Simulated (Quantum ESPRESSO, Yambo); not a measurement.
Two runs on NiSeS (1T monolayer (Janus)).

The cell holds 3 atoms: 1 Ni, 1 S and 1 Se. Cell: a = 3.444 Å, b = 3.444 Å, c = 15.000 Å, α = 90.0°, β = 90.0°, γ = 120.0°. Vacuum lies along c.

```xyz
3
Lattice="3.4439 0.0000 0.0000 -1.7220 2.9825 0.0000 0.0000 0.0000 15.0000" Properties=species:S:1:pos:R:3
Ni    0.0000    0.0000    7.5531
S     0.0000    1.9883    8.6769
Se    1.7220    0.9942    6.2700
```

The structure was relaxed with PBE. The runs that relaxed it are not among those shown.

The first (Yambo, G0W0 on PBE, norm-conserving files, 6×6×1 mesh, 107 bands, screening to 108.8 eV, Godby-Needs plasmon pole) moved the gap on the mesh from 0.45 eV to 1.13 eV.

Q: What gap does the second give (Yambo, G0W0 on PBE with spin-orbit coupling, norm-conserving files, 6×6×1 mesh, 214 bands, screening to 108.8 eV, Godby-Needs plasmon pole)?

1.01 eV, that is −0.13 eV from the first. Spin-orbit coupling splits the edge states.

In the G0W0 run levels were corrected at 3 k points alone, so a gap called «on the mesh» is the least over those, and an edge elsewhere would be missed.

A denser mesh or path gives a starting gap of 0.25 eV: the GW mesh misses a band edge, so its gaps are not the fundamental one.

Measured cost of this study's runs, whether or not they are used above (NiSeS, 3 atoms, cutoff 104 Ry), all on 4 MPI ranks of Arm Neoverse V1, shared host:

| program | run | level | k-mesh | bands | wall time |
| --- | --- | --- | --- | --- | --- |
| Quantum ESPRESSO's pw.x | SCF | PBE | 12×12×1 | – | 70 s |
| Quantum ESPRESSO's pw.x | states at fixed density | PBE | 6×6×1 | 107 | 41 s |
| Quantum ESPRESSO's pw.x | SCF | PBE, spin-orbit | 12×12×1 | – | 5.3 min |
| Quantum ESPRESSO's pw.x | states at fixed density | PBE, spin-orbit | 6×6×1 | 214 | 4 min |

Each time is that of one step. Some steps read the files of earlier runs, which need not all be listed here.

[Paths, hosts, dates, memory and timing lines, banners, echoed tables and standing remarks are left out of the program output.]

[Logs are printed without paths, hosts, clocks, repeated set-up lines and the standing remarks that a program may print on its own settings, such as how far it seeks lower states.]

[Runs of the session that timed out or met a known fault of the program may be left out.]

[Hosts, paths, dates, database ids (printed as entryN), source tags and the programs' standing remarks are cut or masked in the printed files.]

[This study's Quantum ESPRESSO runs used version 7.5.]
